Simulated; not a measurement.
# AlN (F-43m): N_i (4-fold void), q = +1, part 3 of 3

One charge state (+1) of a self-interstitial in AlN (F-43m), run in a cell of 54 host atoms with 1 N put in.

Plane-wave PAW DFT, r2SCAN, HSE06 and PBE0; relaxation and single points of a defect supercell at fixed charge in a uniform background.

So far. Step 4 (Single point on the relaxed structure): Under HSE06 at the first k-point of a 2×2×2 shifted mesh, the highest filled state is spin up, spread over 5 of 55 atoms, and the lowest empty one, 3.37 eV above it, is spin down, spread over 3 of 55 atoms.

### Step 5. Single point, PBE0

Level of this step: plane-wave PAW DFT, PBE0; single point of a supercell at fixed charge in a uniform background; PAW set soft_1.

PBE0 on the same structure is run to see how far the result rests on the functional.

qp1_M2.hyb2/input.yaml reads:

```yaml
crystal:
  checkpoint: "../qp1_M2.hrelax.run"
  host: checkpoint
total_charge: 1
basis:
  ecutwfc: 420
  xc_grid: 2
hamiltonian:
  xc: pbe0
  pseudopotentials: { kind: paw, paw: { folder: soft_1 } }
kpoints:
  mp_grid: { grid: [2, 2, 2], shift: [0.5, 0.5, 0.5] }
magnetization:
  spin_polarized: true
  initial_magnetization: 2
  spin_locking: { lock_magnetization: hard }
scf:
  occupations: { method: fixed }
  max_iter: 60
output:
  forces: true
  charged_corrections:
    epsilon: 4.64
    static_epsilon: 8.51
    defect_position: [0.25, 0.916667, 0.25]
  eigenvalues: true
checkpoint:
  read: "../qp1_M2.hrelax.run"
  write: "../qp1_M2.hyb2.run"
  compress: false
  write_wavefunctions: false
  write_every: 100000
```

The run is started by

```console
$ dft run input.yaml --threads 8 --pin off --max-ram 18841MiB --backend cpu --events-out ev --progress --plain --runs-dir out
```

Numbers of over 12 decimals in the logs are rounded to 6 here.

Log:

```text
[...]
Warning: checkpoint.read: hamiltonian.xc differs: saved hse06, current pbe0; the SCF iterates under this deck's functional from the saved state
Warning: checkpoint.read: where the exact-exchange loop starts from the saved orbitals it accepts no state on its first cycle, because this run solves another Hamiltonian than the state is shown to have been converged in: a small first step does not show that [...]
[...]
Crystal: 55 atoms, lattice volume = 563.102 Å³
Basis set: ecut = 420 eV, 10969 PW (Γ), exchange–correlation on 128×128×128 points (8 copies of the dense FFT grid, shifted against one another)
Bands: 166, of which v1, the nominal top of the filled ones, is band 110 counted from 1 (109 counted from 0)
Symmetry: 1 space group operations
[...]
k-points: 4 of 8 (time reversal used)
[...]
Frozen-core exchange: fock
[...]
E sigma→0 (E₀):  -25359.787498 eV
Fermi energy:    6.620174 (↑ 6.620174, ↓ 5.720266) eV
[...]
--- Forces (eV/Å), atoms counted from 1 ---
  atom   1  Al     0.02310239     0.04545410     0.02006441
  atom   2  N     -0.06049847    -0.07372480    -0.04186127
  atom   3  Al     0.02940598     0.10008034     0.00320303
  atom   4  N     -0.04323360    -0.04644664    -0.03744108
  [... 14 atoms left out ...]
  atom  19  Al     0.03957172     0.03958268     0.05442568
  atom  20  N     -0.04712296    -0.04706756    -0.03704707
  atom  21  Al     0.04804731     0.04803172     0.01584788
  [... 10 atoms left out ...]
  atom  32  N     -0.07393239    -0.06019788    -0.04188080
  atom  33  Al     0.10028164     0.02911135     0.00307177
  atom  34  N     -0.04666162    -0.04306670    -0.03740400
  [... 20 atoms left out ...]
  atom  55  N      0.04324644     0.04297413     0.22832485
  max |Σ_I F_I| component: 3.92e-5 eV/Å
[...]
E_corr1          = +0.542727  (monopole, q²α_M/2εL)
[...]
--- Band table (eV; the first three rows and the last of 8) ---
[...]
[... further k-points left out ...]
[key lines of the parts left out:]
Magnetization: 2.0000 μB (111.0000 up, 109.0000 down)
Free energy (F): -25359.787498 eV
```

Wall time 6.8 min (8 threads of Arm Neoverse V1, shared host); peak memory 8.1 GiB; 52 min of CPU time.

Under PBE0 at a 2×2×2 shifted mesh the largest force component on this structure is 0.24 eV/Å, so it isn't at rest in these settings. Filled and empty levels lie 3.87 eV apart.

The largest moments in the atoms' spheres: N16 0.38, N55 0.38, N34 0.02, N4 0.02, N54 0.02, N12 0.02 μB.

### Step 6. A variation

A result that moves with a numerical setting isn't converged in it, so settings are changed against the first run's last step.

qp1_M2.relax.try0/input.yaml reads:

```yaml
crystal:
  lattice:
    - [0.0, 6.55418986, 6.55418986]
    - [6.55418986, 0.0, 6.55418986]
    - [6.55418986, 6.55418986, 0.0]
  atoms:
    - { symbol: Al, position: [0.001922, 0.00421, -0.002222] }
    - { symbol: "N", position: [0.087676, 0.092538, 0.073771] }
    - { symbol: Al, position: [-0.002235, 0.039642, 0.314841] }
    - { symbol: "N", position: [0.087188, 0.091685, 0.41539] }
    - { symbol: Al, position: [0.001583, 0.00382, 0.664806] }
    - { symbol: "N", position: [0.086465, 0.084126, 0.749037] }
    - { symbol: Al, position: [0.002267, 0.337115, -0.001933] }
    - { symbol: "N", position: [0.085564, 0.421339, 0.081251] }
    - { symbol: Al, position: [0.002099, 0.336929, 0.330813] }
    - { symbol: "N", position: [0.086749, 0.413151, 0.415752] }
    - { symbol: Al, position: [0.002227, 0.333096, 0.666478] }
    - { symbol: "N", position: [0.08659, 0.412984, 0.753251] }
    - { symbol: Al, position: [0.00323, 0.670692, -0.002453] }
    - { symbol: "N", position: [0.085313, 0.752787, 0.084451] }
    - { symbol: Al, position: [-0.013069, 0.654385, 0.326487] }
    - { symbol: "N", position: [0.037329, 0.704856, 0.464583] }
    - { symbol: Al, position: [-0.013424, 0.654032, 0.701797] }
    - { symbol: "N", position: [0.085082, 0.752567, 0.747466] }
    - { symbol: Al, position: [0.337991, 0.005428, -0.006096] }
    - { symbol: "N", position: [0.419275, 0.086749, 0.08144] }
    - { symbol: Al, position: [0.337765, 0.005213, 0.330667] }
    - { symbol: "N", position: [0.420536, 0.087988, 0.414841] }
    - { symbol: Al, position: [0.335909, 0.00339, 0.664386] }
    - { symbol: "N", position: [0.420734, 0.088186, 0.744979] }
    - { symbol: Al, position: [0.336355, 0.336666, -0.002442] }
    - { symbol: "N", position: [0.419348, 0.420551, 0.081324] }
    - { symbol: Al, position: [0.336133, 0.336686, 0.330125] }
    - { symbol: "N", position: [0.418323, 0.422999, 0.413746] }
    - { symbol: Al, position: [0.335768, 0.33684, 0.665074] }
    - { symbol: "N", position: [0.419166, 0.420373, 0.74786] }
    - { symbol: Al, position: [0.336742, 0.669404, -0.00223] }
    - { symbol: "N", position: [0.425097, 0.755119, 0.073776] }
    - { symbol: Al, position: [0.372208, 0.6652, 0.314842] }
    - { symbol: "N", position: [0.424239, 0.754638, 0.415382] }
    - { symbol: Al, position: [0.336338, 0.669076, 0.664804] }
    - { symbol: "N", position: [0.416662, 0.753952, 0.749025] }
    - { symbol: Al, position: [0.669194, 0.003839, -0.002447] }
    - { symbol: "N", position: [0.753072, 0.086835, 0.081321] }
    - { symbol: Al, position: [0.669239, 0.003601, 0.330119] }
    - { symbol: "N", position: [0.755551, 0.085799, 0.413731] }
    - { symbol: Al, position: [0.669392, 0.003239, 0.665056] }
    - { symbol: "N", position: [0.752883, 0.08666, 0.747859] }
    - { symbol: Al, position: [0.6691, 0.336583, -0.002388] }
    - { symbol: "N", position: [0.752531, 0.420001, 0.082349] }
    - { symbol: Al, position: [0.668555, 0.336021, 0.331767] }
    - { symbol: "N", position: [0.752492, 0.419969, 0.414302] }
    - { symbol: Al, position: [0.668878, 0.336368, 0.665081] }
    - { symbol: "N", position: [0.752981, 0.420466, 0.747685] }
    - { symbol: Al, position: [0.669671, 0.669737, -0.001946] }
    - { symbol: "N", position: [0.75388, 0.753048, 0.081238] }
    - { symbol: Al, position: [0.669483, 0.669572, 0.330797] }
    - { symbol: "N", position: [0.745694, 0.754221, 0.415741] }
    - { symbol: Al, position: [0.665641, 0.669709, 0.666466] }
    - { symbol: "N", position: [0.745526, 0.754065, 0.753247] }
    - { symbol: "N", position: [0.134359, 0.8018, 0.3627] }
  host:
    repeats: [3, 3, 3]
    atoms:
      - { symbol: Al, position: [0.0, 0.0, 0.0] }
      - { symbol: "N", position: [0.25, 0.25, 0.25] }
total_charge: 1
basis:
  ecutwfc: 500
  xc_grid: 2
hamiltonian:
  xc: r2scan
  pseudopotentials: { kind: paw, paw: { folder: soft_1 } }
kpoints:
  mp_grid: { grid: [1, 1, 1], shift: [0.0, 0.0, 0.0] }
magnetization:
  spin_polarized: true
  initial_magnetization: 2
  spin_locking: { lock_magnetization: hard }
scf:
  occupations: { method: fermi_dirac, width: 0.1 }
  mixing: { preconditioner: resta }
  max_iter: 60
output:
  forces: true
  charged_corrections:
    epsilon: 4.64
    static_epsilon: 8.51
    defect_position: [0.25, 0.916667, 0.25]
  eigenvalues: true
```

Log:

```text
[...]
Crystal: 55 atoms, lattice volume = 563.102 Å³
Basis set: ecut = 500 eV, 14331 PW (Γ), exchange–correlation on 144×144×144 points (8 copies of the dense FFT grid, shifted against one another)
Bands: 166, of which v1, the nominal top of the filled ones, is band 110 counted from 1 (109 counted from 0)
Symmetry: 1 space group operations
[...]
k-points: 1
[...]
Starting moments: Σ|m| = 2 μB on 55 of 55 sites
[...]
SCF iter   1: F=—  HF=-25485.506501 eV  |F-HF|=—  |Δ(HF+E_count)|=         —  Δρ=7.52e-2 (↑7.27e-2 ↓7.52e-2)  dr2=1.48e2  dr2_τ=4.16e0  dr2_m=1.07e0  M=2.000 μB ∫|m|=2.022 μB  β_m=1.20  ethr=3.10e-3  ⟨swp⟩=5.0  Hψ=1414  notcnv=0  defer=58
[...]
SCF iter  14: F=-25451.720649 eV  HF=-25451.720649 eV  |F-HF|=1.98e-9  |Δ(HF+E_count)|=   7.14e-8  Δρ=9.78e-7 (↑9.39e-7 ↓9.78e-7)  dr2=1.69e-8  dr2_τ=2.47e-10  dr2_m=2.01e-10  M=2.000 μB ∫|m|=2.131 μB  ethr=4.55e-11  ⟨swp⟩=23.5  Hψ=2281  notcnv=0
SCF 1 converged in 14 iterations: F = -25451.720649 eV  dr2 = 1.69e-8
[...]
SCF converged after 14 iterations
Magnetization: 2.0000 μB (111.0000 up, 109.0000 down)
Absolute magnetization: 2.1333 μB (∫|ρ↑−ρ↓|, with the PAW one-centre terms)
[...]
Per-site moments (μB) at R_I (Å): [(2.0678834110615834e-5, 0.776596), (0.014285, 0.758226), (0.010571, 0.758226), [... 52 left out ...]
Free energy (F): -25451.720649 eV
[...]
Internal energy: -25451.720633 eV  (E = F + TS)
E sigma→0 (E₀):  -25451.720641 eV
Entropy (-TS):   -0.000016 eV (-0.000 meV/atom)
Fermi energy:    8.386580 (↑ 9.434762, ↓ 8.256923) eV
[...]
--- Forces (eV/Å), atoms counted from 1 ---
  atom   1  Al     0.03065681     0.01578270     0.03176874
  atom   2  N     -0.03267030    -0.03024520    -0.05649406
  atom   3  Al     0.13279538     0.01631710     0.09291987
  atom   4  N     -0.10766667    -0.09005711    -0.06293178
  [... 14 atoms left out ...]
  atom  19  Al     0.05248810     0.05219506     0.06338156
  atom  20  N     -0.04469465    -0.04413792    -0.05012777
  atom  21  Al     0.04464981     0.04511191     0.02375281
  [... 10 atoms left out ...]
  atom  32  N     -0.03047291    -0.03329063    -0.05624913
  atom  33  Al     0.01768299     0.13142646     0.09176984
  atom  34  N     -0.08907505    -0.10732722    -0.06264317
  [... 20 atoms left out ...]
  atom  55  N      0.05289400     0.05490175    -0.32932816
  max |Σ_I F_I| component: 2.06e-2 eV/Å
[...]
E_corr1          = +0.542727  (monopole, q²α_M/2εL)
[...]
--- Band table (eV) ---
[...]
```

The job ended after 11 s (8 threads; peak memory 1.3 GiB).

The change under test: scf.mixing.preconditioner = "resta", scf.occupations.method = "fermi_dirac" (was "fixed"), scf.occupations.width = 0.1 and kpoints.mp_grid.shift = [0.0, 0.0, 0.0] (was [0.25, 0.25, 0.25]). Keys that steer the run, such as step limits, occupations and the start, can differ too, as the input shows.

The energy moves by 2.400 eV against the sound run on this structure.

### Step 7. Results

```json
{
 "charge": "+1",
 "total moment": "2.00 μB, locked in the input",
 "energy gained in the first finished relaxation of this state as set up": "5.39 eV, from the start as set up",
 "largest displacement from the places given at the start (HSE06)": "1.55 Å, counted against the far atoms",
 "neighbours of N55 (HSE06)": "N 1.26, Al 1.86, Al 1.86, Al 2.57, Al 2.62, N 2.72, N 2.72, N 2.75, N 2.75 Å",
 "highest filled state at the first k-point": "spin up, spread over 5 of 55 atoms",
 "lowest empty state at the first k-point": "3.37 eV above it, spin down, spread over 3 of 55 atoms",
 "largest moment in an atom's sphere": "0.38 μB on N16, 2.8 Å from the centre; 1 other comes within a tenth of that"
}
```

In words: At charge +1 the cell relaxes by 5.39 eV from its start (a figure that depends in part on that start) in its first finished relaxation; after the last one (HSE06) atoms stand up to 1.55 Å from the places given at the start; at the first k-point the highest filled state is spread over 5 of 55 atoms and the lowest empty one lies 3.37 eV above it. The energy fell by 5.387 eV from the randomly displaced start; against the sites as typed, N55 ends farthest off, by 1.51 Å, once the mean shift is taken out. N55 ends 1.51 Å from where it was put, so the defect's name tells the start alone. Under HSE06, first to last step the energy falls by 0.005 eV; the largest move, 0.006 Å, is that of N16. Under HSE06 at a 2×2×2 shifted mesh the largest force component on this structure is 0.26 eV/Å, so it isn't at rest in these settings. Keep in mind: the structures are those of HSE06; force components of up to 0.24 eV/Å remain in a run at the final settings.

[Logs are printed without paths, hosts, clocks, repeated set-up lines and the standing remarks that a program may print on its own settings, such as how far it seeks lower states.]

[Hosts, paths, dates, database ids (printed as entryN), source tags and the programs' standing remarks are cut or masked in the printed files.]

[A defect's name tells the site on which it was built; relaxed atoms can leave that site.]

[For some hosts the program warned that the k-mesh of the response run may be too coarse for force constants and the static dielectric constant; such warnings are not shown here.]
